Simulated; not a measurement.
**Lattice dynamics of PbF2 (model cell, started as rutile)**

How does PbF2 (model cell, started as rutile) vibrate, and is this structure a minimum?

Method: DFT PBEsol, scalar-relativistic, plane waves, PAW.

The structure was built from a prototype and need not be the compound's stable phase.

### 1. The starting structure

Symmetry: P4_2/mnm, No. 136, tetragonal system. Conventional cell: a = 5.872 Å, b = 5.872 Å, c = 3.787 Å, α = 90.00°, β = 90.00°, γ = 90.00°. Nearest to Pb lie 6 F at 2.49 to 2.53 Å. Nearest to F lie 3 Pb at 2.49 to 2.53 Å. Farther neighbours and most contacts between anions are not listed.

### 2. Relaxation

Harmonic phonons are second derivatives at a point where the forces vanish, and they are wanted at zero stress, so atoms and cell are relaxed first.

File input.yaml:

```yaml
crystal:
  lattice:
    - [5.8716, 0.0, 0.0]
    - [0.0, 5.8716, 0.0]
    - [0.0, 0.0, 3.78718]
  atoms:
    - { symbol: Pb, position: [0.0, 0.0, 0.0] }
    - { symbol: Pb, position: [0.5, 0.5, 0.5] }
    - { symbol: F, position: [0.305, 0.305, 0.0] }
    - { symbol: F, position: [0.695, 0.695, 0.0] }
    - { symbol: F, position: [0.805, 0.195, 0.5] }
    - { symbol: F, position: [0.195, 0.805, 0.5] }
kpoints:
  mp_grid: { grid: [4, 4, 6] }
hamiltonian:
  xc: pbesol
scf:
  occupations: { method: gaussian, width: 0.02 }
output:
  forces: true
  stress: true
  eigenvalues: true
  write_density: true
  write_potential: true
  elf: true
  volumetric_format: npy
relax:
  adjacent_minimum: "off"
  f_tol: 0.005
  max_steps: 80
  cell: { stress_tol: 0.05 }
```

Launch:

```
dft run input.yaml --threads 8 --pin off --max-ram 14336MiB --backend cpu --events-out ev --progress --plain --runs-dir out
```

Numbers of over 12 decimals in the logs are rounded to 6 here.

Log:

```text
Engine: dft, aarch64-unknown-linux-gnu
Pseudopotentials: kind: paw
Pseudopotential: Pb, paw, valence charge 14, recommended cutoff 420 eV (normal), Pb.paw
Pseudopotential: F, paw, valence charge 7, recommended cutoff 420 eV (normal), F.paw
Functional definition: PBEsol
  exchange = pbesol_x
  correlation = pbesol_c
Crystal: 6 atoms, lattice volume = 130.566 Å³
Basis set: ecut = 420 eV, 2553 PW (Γ), exchange–correlation on 80×80×54 points (8 copies of the dense FFT grid, shifted against one another)
Bands: 34, of which v1, the nominal top of the filled ones, is band 28 counted from 1 (27 counted from 0)
Symmetry: 16 space group operations
Space group: P42/mnm (ITA 136), of the structure as read, at distance tolerance 5.1e-5 Å
k-points: 24 of 96
Non-local potential: Pb, projectors of the file, l = 0: 2, l = 1: 2, l = 2: 2, l = 3: 2
Non-local potential: F, projectors of the file, l = 0: 2, l = 1: 2, l = 2: 1
PAW form: soft (Blöchl's): semilocal exchange-correlation on the pseudo side does not see the compensation charge
PAW frozen core: Pb, regenerated for the run's functional, and the local potential with it (the file was generated under x = pbe(κ = 0.804, μ = 0.219515), c = pbe(β = 0.066725))
PAW frozen core: F, regenerated for the run's functional, and the local potential with it (the file was generated under x = pbe(κ = 0.804, μ = 0.219515), c = pbe(β = 0.066725))
PAW one-centre angular grid: Pb, 590 points (default); XC on 64 Gauss nodes
PAW one-centre angular grid: F, 110 points (default); XC on 64 Gauss nodes
Initial density: superposition of atomic densities (neutral atoms: chi_scale 0, normalization atom), corrected by the library's trained network
Initial wavefunctions: pseudopotential atomic-orbital guess
Functional: x = pbesol(κ = 0.804, μ = 0.123457), c = pbesol(β = 0.046)
SCF iter   1: F=—  HF=-26713.932192 eV  |F-HF|=—  |Δ(HF+E_count)|=         —  Δρ=1.12e-2  dr2=1.07e-1  ethr=1.77e-3  ⟨swp⟩=7.2  Hψ=3461  notcnv=0
preconditioner: auto → Resta (q_TF=auto, 2.369 Å⁻¹)  ε∞=3.5  [insulator: Δε(μ)=3.627 eV  Ē_g=15.474 eV  σ=0.020 eV  W_gap=1.00  n_scr=30 (ndim 8)  ℏωp=24.3 eV  f_vac=0.244  D(μ)=0.00/eV (n_scr^D=0)  ε∞_Penn≈3.5]
SCF iter   2: F=—  HF=-26713.909213 eV  |F-HF|=—  |Δ(HF+E_count)|=   2.30e-2  Δρ=3.46e-3  dr2=8.49e-3  ethr=1.91e-4  ⟨swp⟩=2.0  Hψ=1780  notcnv=0  defer=45
SCF iter   3: F=—  HF=-26713.907186 eV  |F-HF|=—  |Δ(HF+E_count)|=   2.03e-3  Δρ=5.59e-4  dr2=3.78e-4  ethr=1.52e-5  ⟨swp⟩=2.0  Hψ=1283  notcnv=0  defer=45
SCF iter   4: F=—  HF=-26713.907314 eV  |F-HF|=—  |Δ(HF+E_count)|=   1.28e-4  Δρ=1.11e-4  dr2=1.90e-5  ethr=6.75e-7  ⟨swp⟩=2.2  Hψ=1188  notcnv=0  defer=45
SCF iter   5: F=—  HF=-26713.907353 eV  |F-HF|=—  |Δ(HF+E_count)|=   3.86e-5  Δρ=2.33e-5  dr2=8.76e-7  ethr=3.39e-8  ⟨swp⟩=2.0  Hψ=1107  notcnv=0  defer=45
SCF iter   6: F=—  HF=-26713.907354 eV  |F-HF|=—  |Δ(HF+E_count)|=   9.67e-7  Δρ=7.93e-6  dr2=1.11e-7  ethr=1.79e-10  ⟨swp⟩=13.7  Hψ=6509  notcnv=0
SCF iter   7: F=-26713.907354 eV  HF=-26713.907354 eV  |F-HF|=1.35e-8  |Δ(HF+E_count)|=   2.79e-7  Δρ=1.95e-6  dr2=5.72e-9  ethr=1.79e-10  ⟨swp⟩=9.8  Hψ=5739  notcnv=0
SCF 1 converged in 7 iterations: F = -26713.907354 eV  dr2 = 5.72e-9
  greatest PAW one-centre occupation: 0.984 electrons in one spin orbital (limit 2), on the Pb atom at site 1 (counted from 0), in its partial waves of l = 2
relax step   1: F+E_penalty+E_count = -26713.90735405 eV  Δ(F+E_penalty+E_count) = +0.000e0 eV  max|allowed force component| = 1.069e-2 eV/Å  Δτ_max = 0.0000 Å  P = -2.962 GPa  Ω = 130.566 Å³  (7 SCF iters, dr2 threshold 1.00e-7 eV, accepted)
Crystal: 6 atoms, lattice volume = 118.036 Å³
Basis set: ecut = 420 eV, 2297 PW (Γ), exchange–correlation on 80×80×54 points (8 copies of the dense FFT grid, shifted against one another)
Initial density: handed on by an earlier stage of this run
Initial wavefunctions: those handed on with the density
iter 1 solved again at ethr=1.29e-4 eV; its pass at ethr=3.10e-3 eV (dr2=7.24e-2 eV) is discarded
SCF iter   1: F=—  HF=-26714.036059 eV  |F-HF|=—  |Δ(HF+E_count)|=         —  Δρ=6.43e-3  dr2=7.27e-2  ethr=1.29e-4  ⟨swp⟩=1.2  Hψ=4802  notcnv=0
preconditioner: auto → Resta (q_TF=auto, 2.409 Å⁻¹)  ε∞=3.5  [insulator: Δε(μ)=3.488 eV  Ē_g=16.044 eV  σ=0.020 eV  W_gap=1.00  n_scr=30 (ndim 8)  ℏωp=25.6 eV  f_vac=0.194  D(μ)=0.00/eV (n_scr^D=0)  ε∞_Penn≈3.5]
SCF iter   2: F=—  HF=-26714.017227 eV  |F-HF|=—  |Δ(HF+E_count)|=   1.88e-2  Δρ=4.08e-3  dr2=1.81e-2  ethr=1.29e-4  ⟨swp⟩=3.2  Hψ=1319  notcnv=0
SCF iter   3: F=—  HF=-26714.012901 eV  |F-HF|=—  |Δ(HF+E_count)|=   4.33e-3  Δρ=1.71e-3  dr2=5.69e-3  ethr=3.23e-5  ⟨swp⟩=2.3  Hψ=1384  notcnv=0  defer=2
SCF iter   4: F=—  HF=-26714.012057 eV  |F-HF|=—  |Δ(HF+E_count)|=   8.44e-4  Δρ=3.96e-4  dr2=3.42e-4  ethr=1.02e-5  ⟨swp⟩=2.5  Hψ=1406  notcnv=0  defer=2
SCF iter   5: F=—  HF=-26714.012338 eV  |F-HF|=—  |Δ(HF+E_count)|=   2.81e-4  Δρ=1.25e-4  dr2=2.65e-5  ethr=6.11e-7  ⟨swp⟩=2.0  Hψ=1237  notcnv=0  defer=2
SCF iter   6: F=—  HF=-26714.012399 eV  |F-HF|=—  |Δ(HF+E_count)|=   6.09e-5  Δρ=2.22e-5  dr2=6.04e-7  ethr=4.73e-8  ⟨swp⟩=2.0  Hψ=1120  notcnv=0  defer=2
SCF iter   7: F=-26714.012402 eV  HF=-26714.012402 eV  |F-HF|=8.20e-8  |Δ(HF+E_count)|=   2.81e-6  Δρ=4.03e-6  dr2=2.53e-8  ethr=1.07e-9  ⟨swp⟩=12.3  Hψ=6686  notcnv=0
SCF 2 converged in 7 iterations: F = -26714.012402 eV  dr2 = 2.53e-8
  Residual-converged pass: ⟨swp⟩=1.1  Hψ=914  notcnv=0  max |occ|·‖R‖ = 7.0e-9 eV (tolerance 1.0e-8 eV)  dr2=2.53e-8  dr2_onsite=4.19e-10  max |Δocc| = 0.0e0
  greatest PAW one-centre occupation: 0.985 electrons in one spin orbital (limit 2), on the Pb atom at site 1 (counted from 0), in its partial waves of l = 2
relax step   2: F+E_penalty+E_count = -26714.01240223 eV  Δ(F+E_penalty+E_count) = -1.050e-1 eV  max|allowed force component| = 4.195e-2 eV/Å  Δτ_max = 0.0092 Å  P = +2.633 GPa  Ω = 118.036 Å³  energy of the carried Pulay correction = +3.319e-2 eV  (7 SCF iters, dr2 threshold 6.00e-7 eV, accepted)
Crystal: 6 atoms, lattice volume = 122.757 Å³
Basis set: ecut = 420 eV, 2417 PW (Γ), exchange–correlation on 80×80×54 points (8 copies of the dense FFT grid, shifted against one another)
iter 1 solved again at ethr=2.25e-5 eV; its pass at ethr=3.10e-3 eV (dr2=1.26e-2 eV) is discarded
SCF iter   1: F=—  HF=-26714.041360 eV  |F-HF|=—  |Δ(HF+E_count)|=         —  Δρ=2.56e-3  dr2=1.21e-2  ethr=2.25e-5  ⟨swp⟩=2.2  Hψ=4441  notcnv=0
preconditioner: auto → Resta (q_TF=auto, 2.394 Å⁻¹)  ε∞=3.5  [insulator: Δε(μ)=3.658 eV  Ē_g=15.825 eV  σ=0.020 eV  W_gap=1.00  n_scr=30 (ndim 8)  ℏωp=25.1 eV  f_vac=0.228  D(μ)=0.00/eV (n_scr^D=0)  ε∞_Penn≈3.5]
SCF iter   2: F=—  HF=-26714.038153 eV  |F-HF|=—  |Δ(HF+E_count)|=   3.21e-3  Δρ=1.65e-3  dr2=2.99e-3  ethr=2.16e-5  ⟨swp⟩=2.5  Hψ=1330  notcnv=0
SCF iter   3: F=—  HF=-26714.037401 eV  |F-HF|=—  |Δ(HF+E_count)|=   7.53e-4  Δρ=6.69e-4  dr2=8.98e-4  ethr=5.34e-6  ⟨swp⟩=2.6  Hψ=1477  notcnv=0
SCF iter   4: F=—  HF=-26714.037251 eV  |F-HF|=—  |Δ(HF+E_count)|=   1.50e-4  Δρ=1.62e-4  dr2=5.55e-5  ethr=1.60e-6  ⟨swp⟩=2.4  Hψ=1249  notcnv=0
SCF iter   5: F=—  HF=-26714.037340 eV  |F-HF|=—  |Δ(HF+E_count)|=   8.86e-5  Δρ=5.34e-5  dr2=4.71e-6  ethr=9.91e-8  ⟨swp⟩=2.3  Hψ=1296  notcnv=0
SCF iter   6: F=-26714.037351 eV  HF=-26714.037351 eV  |F-HF|=5.89e-7  |Δ(HF+E_count)|=   1.10e-5  Δρ=1.06e-5  dr2=1.58e-7  ethr=1.07e-9  ⟨swp⟩=8.2  Hψ=6146  notcnv=0
SCF 3 converged in 6 iterations: F = -26714.037351 eV  dr2 = 1.58e-7
relax step   3: F+E_penalty+E_count = -26714.03735135 eV  Δ(F+E_penalty+E_count) = -2.495e-2 eV  max|allowed force component| = 3.385e-2 eV/Å  Δτ_max = 0.0117 Å  P = -0.075 GPa  Ω = 122.757 Å³  energy of the carried Pulay correction = +2.030e-2 eV  (6 SCF iters, dr2 threshold 6.00e-7 eV, accepted)
[...]
relax step   4: F+E_penalty+E_count = -26714.03954281 eV  Δ(F+E_penalty+E_count) = -2.191e-3 eV  max|allowed force component| = 1.305e-2 eV/Å  Δτ_max = 0.0021 Å  P = -0.001 GPa  Ω = 122.428 Å³  energy of the carried Pulay correction = +2.118e-2 eV  (5 SCF iters, dr2 threshold 1.71e-7 eV, accepted)
[...]
relax step   5: F+E_penalty+E_count = -26714.03989488 eV  Δ(F+E_penalty+E_count) = -3.521e-4 eV  max|allowed force component| = 3.337e-4 eV/Å  Δτ_max = 0.0022 Å  P = -0.004 GPa  Ω = 122.357 Å³  energy of the carried Pulay correction = +2.137e-2 eV  (5 SCF iters, dr2 threshold 3.16e-8 eV, accepted)
[...]
relax step   6: F+E_penalty+E_count = -26714.02966083 eV  Δ(F+E_penalty+E_count) = +1.023e-2 eV  max|allowed force component| = 1.790e-4 eV/Å  Δτ_max = 0.0000 Å  P = -0.210 GPa  Ω = 122.357 Å³  stress off target by 3.01e-1 GPa  SCF on the basis re-selected at this cell (its energy is not comparable with the rows above)  (6 SCF iters)
[...]
relax step   7: F+E_penalty+E_count = -26714.03217714 eV  Δ(F+E_penalty+E_count) = -2.516e-3 eV  max|allowed force component| = 6.415e-4 eV/Å  Δτ_max = 0.0056 Å  P = -0.000 GPa  Ω = 121.783 Å³  energy of the carried Pulay correction = +1.582e-3 eV  (5 SCF iters, dr2 threshold 2.27e-7 eV, accepted)
iter 1 solved again at ethr=1.70e-7 eV; its pass at ethr=3.10e-3 eV (dr2=9.51e-5 eV) is discarded
SCF iter   1: F=—  HF=-26714.030764 eV  |F-HF|=—  |Δ(HF+E_count)|=         —  Δρ=6.03e-5  dr2=6.80e-7  ethr=1.70e-7  ⟨swp⟩=3.1  Hψ=5649  notcnv=0
preconditioner: auto → Resta (q_TF=auto, 2.397 Å⁻¹)  ε∞=3.5  [insulator: Δε(μ)=3.629 eV  Ē_g=15.845 eV  σ=0.020 eV  W_gap=1.00  n_scr=30 (ndim 8)  ℏωp=25.2 eV  f_vac=0.218  D(μ)=0.00/eV (n_scr^D=0)  ε∞_Penn≈3.5]
SCF iter   2: F=—  HF=-26714.030824 eV  |F-HF|=—  |Δ(HF+E_count)|=   5.92e-5  Δρ=2.90e-5  dr2=2.52e-7  ethr=1.21e-9  ⟨swp⟩=2.0  Hψ=1280  notcnv=0
SCF iter   3: F=—  HF=-26714.030826 eV  |F-HF|=—  |Δ(HF+E_count)|=   2.17e-6  Δρ=1.21e-5  dr2=5.32e-8  ethr=4.50e-10  ⟨swp⟩=2.0  Hψ=1075  notcnv=0
SCF iter   4: F=—  HF=-26714.030826 eV  |F-HF|=—  |Δ(HF+E_count)|=   2.70e-7  Δρ=1.63e-6  dr2=5.48e-9  ethr=9.50e-11  ⟨swp⟩=2.1  Hψ=1413  notcnv=0
SCF iter   5: F=—  HF=-26714.030826 eV  |F-HF|=—  |Δ(HF+E_count)|=   1.58e-8  Δρ=6.48e-7  dr2=3.68e-10  ethr=9.78e-12  ⟨swp⟩=2.1  Hψ=1248  notcnv=0
SCF iter   6: F=-26714.030826 eV  HF=-26714.030826 eV  |F-HF|=3.64e-12  |Δ(HF+E_count)|=  2.18e-11  Δρ=1.49e-7  dr2=1.69e-11  ethr=1.00e-12  ⟨swp⟩=6.0  Hψ=3883  notcnv=0
SCF 8 converged in 6 iterations: F = -26714.030826 eV  dr2 = 1.69e-11
relax step   8: F+E_penalty+E_count = -26714.03082618 eV  Δ(F+E_penalty+E_count) = +1.351e-3 eV  max|allowed force component| = 7.091e-4 eV/Å  Δτ_max = 0.0000 Å  P = -0.017 GPa  Ω = 121.783 Å³  stress off target by 2.84e-2 GPa  SCF on the basis re-selected at this cell (its energy is not comparable with the rows above)  (6 SCF iters)
basis re-selected at this cell: Δ(F+E_penalty+E_count) = +1.351e-3 eV, ΔP = -0.017 GPa vs the last step (what re-selecting the basis moved, of the pressure what is left beyond the Pulay correction that the steps carried, after the strain that the cell walked since its last selection, with what the two solves' SCF thresholds leave and, on support functions, any second-order correction that the steps lacked; it is no m [...]
SCF converged after 6 iterations
Free energy (F): -26714.030826 eV
Harris-Foulkes:  -26714.030826 eV  (|F-HF|=3.64e-12)
Internal energy: -26714.030826 eV  (E = F + TS)
E sigma→0 (E₀):  -26714.030826 eV
Fermi energy:    5.563829 eV
--- Per-component energies (eV) ---
  E_band       = -350.070670
  E_kinetic    = 1394.196568
  E_local      = -5116.509292  (includes V_loc(G=0)·N_el)
  E_nonlocal   = 999.883479
  E_hartree    = 1981.219589
  E_xc         = -753.404751
  E_vxc        = -671.307069  (∫ρ·V_xc dr)
  E_paw        = -21276.975538  (= ΣΔE_a)
  E_vpaw       = -918.781573  (= ΣTr[D̂ρ^β])
  E_aug_tail   = 0.008159  (compensation charges beyond the density's cutoff)
  E_ewald      = -3942.743044
  E_core_change = 0.294004  (= ΣΔE_core)
  E_smearing   = -0.000000  (= −TS)
  E_closure    = 0.000000  (closes the sum)
  Σ components = -26714.030826   (vs F -26714.030826, Δ=0.00e0)
--- Forces (eV/Å), atoms counted from 1 ---
  atom   1  Pb     0.00000000     0.00000000     0.00000000
  atom   2  Pb    -0.00000000     0.00000000     0.00000000
  atom   3  F     -0.00070907    -0.00070907     0.00000000
  atom   4  F      0.00070907     0.00070907    -0.00000000
  atom   5  F     -0.00070907     0.00070907    -0.00000000
  atom   6  F      0.00070907    -0.00070907     0.00000000
  max |Σ_I F_I| component: 2.28e-18 eV/Å
--- Stress (GPa, compression-positive) ---
       -0.028416       0.000000      -0.000000
        0.000000      -0.028416       0.000000
       -0.000000       0.000000       0.005900
  P = ⅓ Tr σ = -0.0170 GPa (-0.170 kbar)
--- Band table (eV; the first three rows and the last of 24) ---
  k-point 0: bands = [... 24 lower, 1.3121, 1.3121, 1.5592, 3.7014, 7.4991, 7.4991, 10.6914, 10.6914, ... 2 higher]
  k-point 1: bands = [... 24 lower, 1.3140, 1.4790, 1.5071, 3.7492, 7.9689, 7.9689, 9.8273, 10.6882, ... 2 higher]
  k-point 2: bands = [... 24 lower, 1.2707, 1.3633, 2.4552, 3.6996, 8.9411, 9.0017, 9.0017, 9.6639, ... 2 higher]
  k-point 23: bands = [... 24 lower, 1.3460, 1.3460, 2.9199, 2.9199, 9.1179, 9.1179, 9.3579, 9.3579, ... 2 higher]
--- Relaxed structure (6 steps of the walk, 6 accepted, 2 SCFs on fresh bases) ---
  F+E_penalty+E_count = -26714.03082618 eV   max|allowed force component| = 7.091e-4 eV/Å   (the final SCF, on the basis selected at the relaxed cell)
  cell:  # Å, volume = 121.7832 Å³
    - [5.597929, 0, 0.0]
    - [0, 5.597929, 0.0]
    - [0.0, 0.0, 3.886268]
  atoms:
    - { symbol: Pb, position: [0, 0, 0.0] }
    - { symbol: Pb, position: [0.5, 0.5, 0.500000] }
    - { symbol: F, position: [0.307683, 0.307683, 0.0] }
    - { symbol: F, position: [0.692317, 0.692317, 0.0] }
    - { symbol: F, position: [0.807683, 0.192317, 0.500000] }
    - { symbol: F, position: [0.192317, 0.807683, 0.500000] }
```

The job ended after 7.2 s (8 threads of Arm Neoverse V2, shared host; peak memory 0.59 GiB; 50 s of CPU time).

Relaxation path:

```tsv
step	energy less that of the first step (eV)	largest force component (eV/Å)	pressure (GPa)	volume (Å³)
1	0.0000	0.0107	-2.96	130.57
2	-0.1050	0.0420	2.63	118.04
3	-0.1300	0.0339	-0.08	122.76
4	-0.1322	0.0131	0.00	122.43
5	-0.1325	0.0003	0.00	122.36
6*	-0.1223	0.0002	-0.21	122.36
7	-0.1248	0.0006	0.00	121.78
8*	-0.1235	0.0007	-0.02	121.78
```

Relaxation steps marked * repeat the geometry before them on a plane-wave basis chosen anew for their cell, so energy and pressure can jump there.

Forces are held to the 16 operations that the run works with; a distortion that breaks them can't arise in this run.

```tsv
conventional cell, symmetrised	before	after	change
a (Å)	5.872	5.598	-4.7 %
b (Å)	5.872	5.598	-4.7 %
c (Å)	3.787	3.886	+2.6 %
volume (Å³/atom)	21.76	20.30	-6.7 %
```

The atoms that moved most (Å, as changes of fractional coordinates times the final cell):

```tsv
atom	dx	dy	dz	length
F4	-0.015	-0.015	0.000	0.021
F3	0.015	0.015	0.000	0.021
F6	-0.015	0.015	0.000	0.021
F5	0.015	-0.015	0.000	0.021
```

Final coordinates:

```cif
data_structure
_symmetry_space_group_name_H-M 'P 1'
_symmetry_Int_Tables_number 1
_cell_length_a 5.5979
_cell_length_b 5.5979
_cell_length_c 3.8863
_cell_angle_alpha 90.000
_cell_angle_beta 90.000
_cell_angle_gamma 90.000
_cell_volume 121.78
loop_
_atom_site_label
_atom_site_type_symbol
_atom_site_fract_x
_atom_site_fract_y
_atom_site_fract_z
_atom_site_occupancy
Pb1 Pb 0.00000 0.00000 0.00000 1
Pb2 Pb 0.50000 0.50000 0.50000 1
F3 F 0.30768 0.30768 0.00000 1
F4 F 0.69232 0.69232 0.00000 1
F5 F 0.80768 0.19232 0.50000 1
F6 F 0.19232 0.80768 0.50000 1
```

Numbers from this step:

- pressure: -0.01698 GPa
- gap on the k-mesh: 3.629 eV
- volume per atom: 20.30 Å³
- direct gap on mesh: 3.798 eV

Valence density in the ab plane at fractional z = 0.000, with atoms of Pb and F within 0.2 Å of it. It is the smooth field of the valence electrons, not physical close to the nuclei.

Ten steps, logarithmic in the rise over the least value, from '_' (0 e/Å³) to '@' (11 e/Å³), each cell a mean:
```
%%##++::______________..--**%%
**++--..__________..::::::==**
==--..__________::==++++--::--
....__________..--##@@%%++::..
______________..==%%@@@@++::__
______________..--**%%##==..__
________________..--==--::____
______..::::....__......______
____::==****--..______________
__..--##@@@@**::______________
....--##@@@@**::______________
::::--++####==..__________..::
++==--------::__________..--++
%%**==::....__________..--++##
@@%%++::..____________..==**%%
```
Columns run along a (5.6 Å), rows up along b (5.6 Å). Atoms in or near the plane, at fractional coordinates: Pb at (0.00, 0.00), F at (0.31, 0.31), F at (0.69, 0.69).

ELF in the ab plane at fractional z = 0.000, with atoms of Pb and F within 0.2 Å of it. It is the smooth field of the valence electrons, not physical close to the nuclei.

Ten even steps from '_' (0.00) to '@' (0.80), each cell a mean:
```
__::++==..____________..====..
==++++--..______--====::::====
++==--..______::**@@@@%%--::==
::::..________--%%@@%%@@%%::..
______________--%%@@**%%@@==__
______________..**@@@@@@@@==__
______......____::**%%%%**--__
____--++**++::____..----::____
__::**@@@@@@##::______________
__::##@@%%%%@@++..____________
....**@@##%%@@**..________....
--::--%%@@@@@@++..______..--==
++==::--**##**--______..--++++
..--==::..::::________::==++::
__..++--..____________::++==__
```
Columns run along a (5.6 Å), rows up along b (5.6 Å). Atoms in or near the plane, at fractional coordinates: Pb at (0.00, 0.00), F at (0.31, 0.31), F at (0.69, 0.69).

Electrostatic potential energy in the ab plane at fractional z = 0.000, with atoms of Pb and F within 0.2 Å of it. With pseudopotentials it is smooth inside the atoms' cores, unlike the true potential.

Ten even steps from '0' (-38 eV) to '9' (10 eV), each cell a mean:
```
202799999998601
015899999999730
568999999867876
889999999302798
999999998100699
999999999413899
999999999989999
999999999999999
999855899999999
999400599999999
999300599999999
788734899999987
247899999999852
104899999998610
312799999998502
```
Columns run along a (5.6 Å; values clipped at the 3rd and 97th percentile), rows up along b (5.6 Å). Atoms in or near the plane, at fractional coordinates: Pb at (0.00, 0.00), F at (0.31, 0.31), F at (0.69, 0.69).

In this step the volume went from 21.76 to 20.30 Å³/atom.

(Continued in part 2 of 3.)

[Logs are printed without paths, hosts, clocks, repeated set-up lines and the standing remarks that a program may print on its own settings, such as how far it seeks lower states.]

[Hosts, paths, dates, database ids (printed as entryN), source tags and the programs' standing remarks are cut or masked in the printed files.]
